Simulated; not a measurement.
# Electron–phonon scattering in MgTi in the Bh ordering

How good a conductor is MgTi in the Bh ordering when only phonons scatter, and how much computing does the answer need?

Main program and level: unnamed code; DFT PBEsol, scalar-relativistic, plane waves, PAW.

This is a report of a sequence of runs, with most program output left out.

The structure was built from a prototype and need not be the compound's stable phase.

## Step 1: The starting structure

It takes space group P-6m2 (No. 187, hexagonal). The conventional cell has a = 3.070 Å, b = 3.070 Å, c = 5.013 Å, α = 90.00°, β = 90.00°, γ = 120.00°. Nearest to Mg lie 6 Mg at 3.07 Å and 6 Ti at 3.07 Å. Nearest to Ti lie 6 Ti at 3.07 Å and 6 Mg at 3.07 Å. Farther neighbours are not listed.

## Step 2: Relaxation

Lattice constant and positions set the bands and the force constants, so the cell is relaxed first.

Contents of input.yaml:

```yaml
crystal:
  lattice:
    - [3.06982, 0.0, 0.0]
    - [-1.53491, 2.65854, 0.0]
    - [0.0, 0.0, 5.01302]
  atoms:
    - { symbol: Mg, position: [0.33333333, 0.66666667, 0.25] }
    - { symbol: Ti, position: [0.66666667, 0.33333333, 0.75] }
kpoints:
  mp_grid: { grid: [12, 12, 6] }
hamiltonian:
  xc: pbesol
scf:
  occupations: { method: gaussian, width: 0.1 }
output:
  forces: true
  stress: true
  eigenvalues: true
  write_density: true
  write_potential: true
  elf: true
  volumetric_format: npy
relax:
  adjacent_minimum: "off"
  f_tol: 0.005
  max_steps: 80
  cell: { stress_tol: 0.05 }
```

Command:

```bash
$ dft run input.yaml --threads 4 --pin off --max-ram 8192MiB --backend cpu --events-out ev --progress --plain --runs-dir out
```

Wall time 5.7 s (4 threads of Intel Xeon Platinum 8488C (Sapphire Rapids), shared host); peak memory 0.47 GiB.

Step by step:

```
step  energy less that of the first step (eV)  largest force component (eV/Å)  pressure (GPa)  volume (Å³)
   1                                   0.0000                          0.0000           -5.33        40.91
   2                                  -0.1437                          0.0000           -0.62        37.49
   3                                  -0.1531                          0.0000            0.71        36.77
   4                                  -0.1610                          0.0000           -0.18        37.20
   5                                  -0.1611                          0.0000           -0.01        37.11
  6*                                  -0.1609                          0.0000            0.00        37.11
```

Relaxation steps marked * repeat the geometry before them on a plane-wave basis chosen anew for their cell, so energy and pressure can jump there.

Forces are held to the 12 operations that the run works with; a distortion that breaks them can't arise in this run.

```
conventional cell, symmetrised  before  after  change
                         a (Å)   3.070  2.872  -6.5 %
                         b (Å)   3.070  2.872  -6.5 %
                         c (Å)   5.013  5.196  +3.6 %
              volume (Å³/atom)   20.46  18.55  -9.3 %
```

Final coordinates:

```xyz
2
Lattice="2.8716 0.0000 0.0000 -1.4358 2.4869 0.0000 0.0000 0.0000 5.1959" Properties=species:S:1:pos:R:3 pbc="T T T"
Mg    0.0000    1.6579    1.2990
Ti    1.4358    0.8290    3.8969
```

Numbers from this step:

```yaml
pressure: -6.74e-4 GPa
volume_per_atom: 18.55 Å³
metallic_on_mesh: yes
gap_on_the_k_mesh: 0 eV
```

Valence density in the ac plane at fractional y = 0.333, with atoms of Ti within 0.2 Å of it. It is the smooth field of the valence electrons, not physical close to the nuclei.

Ten steps, logarithmic in the rise over the least value, from '_' (0 e/Å³) to '@' (10 e/Å³):
```
________________..........____
____________....::------::....
..________..::--++******++--::
....____....--++##%%%%%%##++--
::........::==##%%@@@@@@%%##==
--........--++##@@@@@@@@@@##++
--........--++##@@@@@@@@@@##++
::........::==##%%@@@@@@%%##==
....____....--++##%%%%%%##++--
..________..::--++******++--::
____________....::------::....
________________..........____
______________________________
______________________________
______________________________
______________________________
______________________________
______________________________
____....______________________
____....______________________
______________________________
______________________________
______________________________
______________________________
______________________________
______________________________
```
Columns run along a (2.9 Å), rows up along c (5.2 Å). Atoms in or near the plane, at fractional coordinates: Ti at (0.67, 0.75).

ELF in the ac plane at fractional y = 0.333, with atoms of Ti within 0.2 Å of it. It is the smooth field of the valence electrons, not physical close to the nuclei.

Values, 24 rows by 15 columns, each cell a mean:
```
0.29 0.42 0.50 0.50 0.42 0.29 0.18 0.12 0.11 0.11 0.12 0.11 0.11 0.12 0.18
0.17 0.30 0.42 0.42 0.30 0.17 0.10 0.12 0.20 0.31 0.36 0.31 0.20 0.12 0.11
0.12 0.22 0.34 0.34 0.22 0.12 0.14 0.28 0.48 0.60 0.63 0.60 0.48 0.28 0.14
0.13 0.17 0.28 0.28 0.17 0.13 0.27 0.51 0.62 0.59 0.55 0.59 0.62 0.51 0.27
0.18 0.16 0.25 0.25 0.16 0.18 0.42 0.63 0.55 0.31 0.18 0.31 0.56 0.62 0.42
0.21 0.16 0.24 0.24 0.16 0.21 0.48 0.65 0.48 0.12 0.00 0.12 0.48 0.65 0.48
0.18 0.16 0.25 0.25 0.16 0.18 0.43 0.63 0.55 0.28 0.16 0.28 0.55 0.63 0.42
0.14 0.17 0.28 0.28 0.17 0.14 0.28 0.52 0.62 0.57 0.52 0.57 0.62 0.52 0.28
0.12 0.21 0.33 0.33 0.21 0.12 0.14 0.30 0.50 0.61 0.64 0.61 0.49 0.30 0.14
0.17 0.30 0.41 0.41 0.30 0.17 0.11 0.13 0.22 0.33 0.38 0.33 0.22 0.13 0.11
0.28 0.41 0.49 0.49 0.41 0.28 0.17 0.12 0.11 0.13 0.14 0.13 0.11 0.12 0.17
0.43 0.51 0.55 0.55 0.50 0.43 0.33 0.25 0.20 0.18 0.17 0.18 0.20 0.25 0.33
0.50 0.51 0.51 0.51 0.51 0.50 0.47 0.44 0.41 0.38 0.37 0.38 0.41 0.44 0.47
0.43 0.36 0.33 0.33 0.36 0.43 0.49 0.52 0.54 0.54 0.54 0.54 0.54 0.52 0.49
0.25 0.16 0.12 0.12 0.16 0.25 0.38 0.51 0.57 0.60 0.61 0.60 0.57 0.51 0.38
0.11 0.07 0.06 0.06 0.07 0.11 0.24 0.43 0.56 0.61 0.63 0.61 0.56 0.43 0.24
0.07 0.06 0.06 0.06 0.05 0.06 0.16 0.35 0.54 0.61 0.63 0.61 0.54 0.35 0.15
0.06 0.06 0.07 0.07 0.05 0.05 0.13 0.32 0.52 0.61 0.63 0.61 0.52 0.32 0.12
0.06 0.06 0.06 0.06 0.05 0.06 0.15 0.35 0.54 0.61 0.63 0.61 0.53 0.35 0.15
0.11 0.07 0.06 0.06 0.06 0.11 0.23 0.42 0.56 0.61 0.63 0.61 0.56 0.42 0.23
0.24 0.15 0.12 0.12 0.15 0.24 0.37 0.50 0.57 0.60 0.61 0.60 0.57 0.50 0.37
0.41 0.35 0.31 0.31 0.35 0.41 0.48 0.52 0.54 0.55 0.55 0.55 0.54 0.52 0.48
0.49 0.50 0.50 0.50 0.50 0.49 0.48 0.45 0.42 0.39 0.38 0.39 0.42 0.45 0.48
0.44 0.51 0.55 0.55 0.51 0.44 0.35 0.27 0.22 0.20 0.19 0.20 0.22 0.27 0.35
```
Columns run along a (2.9 Å), rows up along c (5.2 Å). Atoms in or near the plane, at fractional coordinates: Ti at (0.67, 0.75).

Electrostatic potential energy in the ac plane at fractional y = 0.333, with atoms of Ti within 0.2 Å of it. With pseudopotentials it is smooth inside the atoms' cores, unlike the true potential.

Ten even steps from '_' (-28 eV) to '@' (11 eV):
```
@@@@@@@@@@@@@@@@%%%%%%%%%%@@@@
@@@@@@@@@@@@%%##**++++++**##%%
%%@@@@@@@@%%##++--::::::--++##
%%@@@@@@@@%%++--..______..--++
##%%@@@@%%##==..__________..==
**%%@@@@%%**--..__________..--
**%%@@@@%%**--..__________..--
##%%@@@@%%##==..__________..==
%%@@@@@@@@%%++--..______..--++
%%@@@@@@@@%%##++--::::::--++##
@@@@@@@@@@@@%%##**++++++**##%%
@@@@@@@@@@@@@@@@%%%%%%%%%%@@@@
@@@@@@@@@@@@@@@@@@@@@@@@@@@@@@
@@@@@@@@@@@@@@@@@@@@@@@@@@@@@@
@@@@@@@@@@@@@@@@@@@@@@@@@@@@@@
@@%%%%%%%%@@@@@@@@@@@@@@@@@@@@
%%%%%%%%%%%%@@@@@@@@@@@@@@@@@@
%%########%%%%@@@@@@@@@@@@@@%%
####****####%%@@@@@@@@@@@@@@%%
####****####%%@@@@@@@@@@@@@@%%
%%########%%%%@@@@@@@@@@@@@@%%
%%%%%%%%%%%%@@@@@@@@@@@@@@@@@@
@@%%%%%%%%@@@@@@@@@@@@@@@@@@@@
@@@@@@@@@@@@@@@@@@@@@@@@@@@@@@
@@@@@@@@@@@@@@@@@@@@@@@@@@@@@@
@@@@@@@@@@@@@@@@@@@@@@@@@@@@@@
```
Columns run along a (2.9 Å; values clipped at the 3rd and 97th percentile), rows up along c (5.2 Å). Atoms in or near the plane, at fractional coordinates: Ti at (0.67, 0.75).

The largest force is now zero by symmetry and the largest stress component 0.0035 GPa.

## Step 3: Relaxing cell and atoms

The relaxation is repeated from the new cell as a check.

input.yaml, the sections that differ from step 2:

```yaml
crystal:
  lattice:
    - [2.8716409276, 0.0, 0.0]
    - [-1.4358204638, 2.4869139938, 0.0]
    - [0.0, 0.0, 5.1958702127]
  atoms:
    - { symbol: Mg, position: [0.3333333333, 0.6666666667, 0.25] }
    - { symbol: Ti, position: [0.6666666667, 0.3333333333, 0.75] }
# kpoints, hamiltonian, scf, output, relax: as in step 2
```

Elapsed: 1.9 s, on 4 threads; peak memory 0.43 GiB.

Little changed from the start: no atom moved by 0.005 Å and no cell edge by 0.1 %.

ELF in the ac plane at fractional y = 0.333, with atoms of Ti within 0.2 Å of it. It is the smooth field of the valence electrons, not physical close to the nuclei.

Values, 24 rows by 15 columns, each cell a mean:
```
0.29 0.42 0.50 0.50 0.42 0.29 0.18 0.12 0.11 0.11 0.12 0.11 0.11 0.12 0.18
0.17 0.30 0.42 0.42 0.30 0.17 0.10 0.12 0.20 0.31 0.36 0.31 0.20 0.12 0.11
0.12 0.22 0.34 0.34 0.22 0.12 0.14 0.28 0.48 0.60 0.63 0.60 0.48 0.28 0.14
0.13 0.17 0.28 0.28 0.17 0.13 0.27 0.51 0.62 0.59 0.55 0.59 0.62 0.51 0.27
0.18 0.16 0.25 0.25 0.16 0.18 0.42 0.63 0.55 0.31 0.18 0.31 0.56 0.62 0.42
0.21 0.16 0.24 0.24 0.16 0.21 0.48 0.65 0.48 0.12 0.00 0.12 0.48 0.65 0.48
0.18 0.16 0.25 0.25 0.16 0.18 0.43 0.63 0.55 0.28 0.16 0.28 0.55 0.63 0.42
0.14 0.17 0.28 0.28 0.17 0.14 0.28 0.52 0.62 0.57 0.52 0.57 0.62 0.52 0.28
0.12 0.21 0.33 0.33 0.21 0.12 0.14 0.30 0.50 0.61 0.64 0.61 0.49 0.30 0.14
0.17 0.30 0.41 0.41 0.30 0.17 0.11 0.13 0.22 0.33 0.38 0.33 0.22 0.13 0.11
0.28 0.41 0.49 0.49 0.41 0.28 0.17 0.12 0.11 0.13 0.14 0.13 0.11 0.12 0.17
0.43 0.51 0.55 0.55 0.50 0.43 0.33 0.25 0.20 0.18 0.17 0.18 0.20 0.25 0.33
0.50 0.51 0.51 0.51 0.51 0.50 0.47 0.44 0.41 0.38 0.37 0.38 0.41 0.44 0.47
0.43 0.36 0.33 0.33 0.36 0.43 0.49 0.52 0.54 0.54 0.54 0.54 0.54 0.52 0.49
0.25 0.16 0.12 0.12 0.16 0.25 0.38 0.51 0.57 0.60 0.61 0.60 0.57 0.51 0.38
0.11 0.07 0.06 0.06 0.07 0.11 0.24 0.43 0.56 0.61 0.63 0.61 0.56 0.43 0.24
0.07 0.06 0.06 0.06 0.05 0.06 0.16 0.35 0.54 0.61 0.63 0.61 0.54 0.35 0.15
0.06 0.06 0.07 0.07 0.05 0.05 0.13 0.32 0.52 0.61 0.63 0.61 0.52 0.32 0.12
0.06 0.06 0.06 0.06 0.05 0.06 0.15 0.35 0.54 0.61 0.63 0.61 0.53 0.35 0.15
0.11 0.07 0.06 0.06 0.06 0.11 0.23 0.42 0.56 0.61 0.63 0.61 0.56 0.42 0.23
0.24 0.15 0.12 0.12 0.15 0.24 0.37 0.50 0.57 0.60 0.61 0.60 0.57 0.50 0.37
0.41 0.35 0.31 0.31 0.35 0.41 0.48 0.52 0.54 0.55 0.55 0.55 0.54 0.52 0.48
0.49 0.50 0.50 0.50 0.50 0.49 0.48 0.45 0.42 0.39 0.38 0.39 0.42 0.45 0.48
0.44 0.51 0.55 0.55 0.51 0.44 0.35 0.27 0.22 0.20 0.19 0.20 0.22 0.27 0.35
```
Columns run along a (2.9 Å), rows up along c (5.2 Å). Atoms in or near the plane, at fractional coordinates: Ti at (0.67, 0.75).

Electrostatic potential energy in the ac plane at fractional y = 0.333, with atoms of Ti within 0.2 Å of it. With pseudopotentials it is smooth inside the atoms' cores, unlike the true potential.

Values in eV, 24 rows by 15 columns, each cell a mean:
```
 10  11  11  11  11  10   9   7   5   4   3   4   5   7   9
  8  10  11  11  10   8   6   2  -4  -8  -9  -8  -4   2   6
  6   9  10  10   9   6   0  -9 -16 -20 -21 -20 -16  -9   0
  3   7   9   9   7   3  -8 -18 -24 -27 -27 -27 -24 -18  -8
 -1   6   8   8   6  -1 -13 -23 -28 -28 -28 -28 -28 -23 -13
 -2   6   8   8   6  -2 -15 -24 -28 -28 -28 -28 -28 -24 -15
 -1   6   8   8   6  -1 -14 -23 -28 -28 -28 -28 -28 -23 -13
  2   7   9   9   7   2  -8 -19 -25 -27 -27 -27 -25 -18  -8
  6   9  10  10   9   6   0 -10 -17 -21 -22 -21 -17  -9   0
  8  10  11  11  10   8   5   1  -5  -9 -10  -9  -5   1   5
 10  11  11  11  11  10   8   7   5   3   2   3   5   7   8
 11  11  11  11  11  11  10   9   9   8   8   8   9   9  10
 11  10  10  10  10  11  11  10  10  10  10  10  10  10  11
  9   9   9   9   9   9  10  10  11  11  11  11  11  10  10
  7   6   6   6   6   7   9  10  10  11  11  11  10  10   9
  5   4   3   3   4   5   7   9  10  10  11  10  10   9   7
  4   2   0   0   2   4   6   8   9  10  10  10   9   8   6
  3   1  -1  -1   1   3   5   7   9  10  10  10   9   7   5
  4   2   0   0   2   4   6   8   9  10  10  10   9   8   6
  5   4   3   3   4   5   7   9  10  10  11  10  10   9   7
  7   6   6   6   6   7   9  10  10  11  11  11  10  10   8
  9   9   8   8   9   9  10  10  11  11  11  11  11  10  10
 10  10  10  10  10  10  10  10  10  10  10  10  10  10  10
 11  11  11  11  11  11  10  10   9   8   8   8   9  10  10
```
Columns run along a (2.9 Å; values clipped at the 3rd and 97th percentile), rows up along c (5.2 Å). Atoms in or near the plane, at fractional coordinates: Ti at (0.67, 0.75).

Valence density in the ac plane at fractional y = 0.333, with atoms of Ti within 0.2 Å of it. It is the smooth field of the valence electrons, not physical close to the nuclei.

Values in e/Å³, 24 rows by 15 columns, each cell a mean:
```
 0  0  0  0  0  0  0  0  0  0  0  0  0  0  0
 0  0  0  0  0  0  0  0  0  1  1  1  0  0  0
 0  0  0  0  0  0  0  1  2  2  3  2  2  1  0
 0  0  0  0  0  0  1  2  4  6  6  6  4  2  1
 0  0  0  0  0  0  1  3  6  9  9  9  6  3  1
 0  0  0  0  0  0  1  4  7 10 10 10  7  4  1
 0  0  0  0  0  0  1  3  6  9  9  9  6  3  1
 0  0  0  0  0  0  1  2  4  6  7  6  4  2  1
 0  0  0  0  0  0  0  1  2  3  3  3  2  1  0
 0  0  0  0  0  0  0  0  1  1  1  1  1  0  0
 0  0  0  0  0  0  0  0  0  0  0  0  0  0  0
 0  0  0  0  0  0  0  0  0  0  0  0  0  0  0
 0  0  0  0  0  0  0  0  0  0  0  0  0  0  0
 0  0  0  0  0  0  0  0  0  0  0  0  0  0  0
 0  0  0  0  0  0  0  0  0  0  0  0  0  0  0
 0  0  0  0  0  0  0  0  0  0  0  0  0  0  0
 0  0  0  0  0  0  0  0  0  0  0  0  0  0  0
 0  0  0  0  0  0  0  0  0  0  0  0  0  0  0
 0  0  0  0  0  0  0  0  0  0  0  0  0  0  0
 0  0  0  0  0  0  0  0  0  0  0  0  0  0  0
 0  0  0  0  0  0  0  0  0  0  0  0  0  0  0
 0  0  0  0  0  0  0  0  0  0  0  0  0  0  0
 0  0  0  0  0  0  0  0  0  0  0  0  0  0  0
 0  0  0  0  0  0  0  0  0  0  0  0  0  0  0
```
Columns run along a (2.9 Å), rows up along c (5.2 Å). Atoms in or near the plane, at fractional coordinates: Ti at (0.67, 0.75).

The largest force is now zero by symmetry and the largest stress component 0.0035 GPa.

## Step 4: Tight relaxation

No force is left; the cell is relaxed once more with another smearing and tight thresholds.

input.yaml, the sections that differ from step 3:

```yaml
scf:
  occupations: { method: methfessel_paxton, width: 0.2 }
output:
  forces: true
  stress: true
  eigenvalues: true
relax:
  adjacent_minimum: "off"
  f_tol: 0.001
  max_steps: 60
  cell: { stress_tol: 0.01 }
# crystal, kpoints, hamiltonian: as in step 3
```

Wall time 3.1 s (4 threads); peak memory 0.44 GiB; 11 s of CPU time.

Little changed from the start: no atom moved by 0.005 Å and no cell edge by 0.1 %.

This step gave:

```
pressure        : 0.004201 GPa
volume per atom : 18.54 Å³
```

The largest force is now zero by symmetry and the largest stress component 0.0068 GPa, small enough for phonons.

## Step 5: Phonons by linear response: q 2×2×1, k 6×6×3

Before any scattering is computed, the phonons show whether the structure is a minimum.

Contents of input.yaml:

```yaml
crystal:
  lattice:
    - [2.8696195213, 0.0, 0.0]
    - [-1.4348097607, 2.4851634047, 0.0]
    - [0.0, 0.0, 5.1983026886]
  atoms:
    - { symbol: Mg, position: [0.3333333333, 0.6666666667, 0.25] }
    - { symbol: Ti, position: [0.6666666667, 0.3333333333, 0.75] }
kpoints:
  mp_grid: { grid: [6, 6, 3] }
hamiltonian:
  xc: pbesol
scf:
  occupations: { method: methfessel_paxton, width: 0.2 }
output:
  eigenvalues: true
phonons:
  method: dfpt
  qmesh: [2, 2, 1]
  temperatures: { t_max: 1000, t_step: 50 }
  qpath:
    path:
      - [[0.0, 0.0, 0.0], [0.5, 0.0, 0.0], [0.33333333, 0.33333333, 0.0], [0.0, 0.0, 0.0], [0.0, 0.0, 0.5], [0.5, 0.0, 0.5], [0.33333333, 0.33333333, 0.5], [0.0, 0.0, 0.5]]
      - [[0.5, 0.0, 0.5], [0.5, 0.0, 0.0]]
      - [[0.33333333, 0.33333333, 0.5], [0.33333333, 0.33333333, 0.0]]
    npoints: 10
```

Run time: 3.3 s. Hardware: 4 threads; peak memory 0.47 GiB; 11 s of CPU time.

This step gave:

```
share of imaginary modes in the plain interpolation between solved wavevectors : 0.2042
highest frequency, solved or plainly interpolated                              : 367.1 cm⁻¹
```

Solved on the 2×2×1 mesh alone; all other wavevectors are interpolated, and an axis with one point has no dispersion of its own. The phonon branches at the labelled points (cm⁻¹):

```
    point  branch 1  branch 2  branch 3  branch 4  branch 5  branch 6
        Γ         0         0         0       121       121       265
  halfway      -167        51        63       178       242       270
        M      -244        84        98       206       224       367
  halfway      -224       -56       113       196       257       354
        K      -168      -166       135       178       317       317
  halfway      -178        47        63       200       234       288
        Γ         0         0         0       121       121       265
  halfway        43        43        95       113       113       247
        A        70        70        98        98       154       216
  halfway      -165        90       146       166       200       269
        L      -244       107       137       183       214       367
  halfway      -224       -39       136       181       254       354
        H      -166      -166       135       178       317       317
  halfway      -176        67       144       194       196       287
        A        70        70        98        98       154       216
jump to L      -244       107       137       183       214       367
  halfway      -244        95       116       197       219       367
        M      -244        84        98       206       224       367
jump to H      -166      -166       135       178       317       317
  halfway      -167      -166       135       178       317       317
        K      -168      -166       135       178       317       317
```

Lowest modes at the softest wavevector of the mesh. Modes at q = (0.500, 0.500, 0.000), with each element's share of the kinetic energy (negative means imaginary):

| mode | frequency (cm⁻¹) | Mg % | Ti % |
| --- | --- | --- | --- |
| 1 | -244.2 | 0 | 100 |
| 2 | 84.1 | 10 | 90 |
| 3 | 98.5 | 28 | 72 |
| 4 | 206.1 | 72 | 28 |
| 5 | 223.6 | 90 | 10 |
| 6 | 367.1 | 100 | 0 |

Displacements in mode 1 (-244.2 cm⁻¹), the largest set to 1, in the home cell:
```
Mg1  0.02 -0.01  0.00
Ti2 -1.00  0.58  0.00
```

Displacements in mode 6 (367.1 cm⁻¹), the largest set to 1, in the home cell:
```
Mg1 -1.00  0.58  0.00
Ti2 -0.01  0.01  0.00
```

Among the solved wavevectors the lowest mode, translations apart, is -244 cm⁻¹, imaginary.

## Step 6: Phonons by linear response: q 3×3×1, k 9×9×4

An imaginary mode on so few k-points may come from the sampling, so the phonons are repeated with another q and k mesh.

Edit input.yaml of step 5 so:

```diff
@@ -9,3 +9,3 @@
 kpoints:
-  mp_grid: { grid: [6, 6, 3] }
+  mp_grid: { grid: [9, 9, 4] }
 hamiltonian:
@@ -18,3 +18,3 @@
   method: dfpt
-  qmesh: [2, 2, 1]
+  qmesh: [3, 3, 1]
   temperatures: { t_max: 1000, t_step: 50 }
```

The job ended after 13 s (4 threads; peak memory 0.61 GiB).

This step gave:

```yaml
zero_point_energy: 0.06801 eV/cell
share_of_imaginary_modes_in_the_plain_interpolation_between_solved_wavevectors: 0
highest_frequency_solved_or_plainly_interpolated: 357 cm⁻¹
debye_temperature_second_moment: 367 K
```

Solved on the 3×3×1 mesh alone; all other wavevectors are interpolated, and an axis with one point has no dispersion of its own. Phonon branches along the path, in cm⁻¹:

```csv
point,branch 1,branch 2,branch 3,branch 4,branch 5,branch 6
Γ,0,0,0,120,120,263
halfway,72,81,134,183,244,265
M,78,143,156,223,228,357
halfway,90,141,165,227,248,343
K,90,124,185,226,289,317
halfway,95,104,132,200,240,283
Γ,0,0,0,120,120,263
halfway,43,43,94,113,113,246
A,70,70,98,98,153,214
halfway,108,135,160,169,198,265
L,107,157,185,195,211,357
halfway,98,141,185,211,244,343
H,90,124,185,226,289,317
halfway,110,139,170,194,195,282
A,70,70,98,98,153,214
jump to L,107,157,185,195,211,357
halfway,92,157,158,217,218,357
M,78,143,156,223,228,357
jump to H,90,124,185,226,289,317
halfway,90,124,185,226,289,317
K,90,124,185,226,289,317
```

Lowest modes at the softest wavevector of the mesh. Modes at q = (0.000, -0.333, 0.000), with each element's share of the kinetic energy:

```csv
mode,frequency (cm⁻¹),Mg %,Ti %
1,84.9,15,85
2,107.2,43,57
3,149.0,0,100
4,204.9,85,15
5,235.9,57,43
6,314.9,100,0
```

Displacements in mode 1 (84.9 cm⁻¹), the largest set to 1, in the home cell (x, y, z of the real part, then of the imaginary part):
```
Mg1  0.58  0.00  0.00  0.11  0.00  0.00
Ti2  1.00  0.00  0.00 -0.07  0.00  0.00
```

Displacements in mode 6 (314.9 cm⁻¹), the largest set to 1, in the home cell (x, y, z of the real part, then of the imaginary part):
```
Mg1  0.00  1.00  0.00  0.00  0.00  0.00
Ti2  0.00 -0.01  0.00  0.00 -0.02  0.00
```

Among the solved wavevectors the lowest mode, translations apart, is 84.9 cm⁻¹, so these are real on this k mesh. This mesh lacks the wavevector at which the coarser one was unstable.

[end of part 1 of 2]

[Logs are printed without paths, hosts, clocks, repeated set-up lines and the standing remarks that a program may print on its own settings, such as how far it seeks lower states.]

[Hosts, paths, dates, database ids (printed as entryN), source tags and the programs' standing remarks are cut or masked in the printed files.]
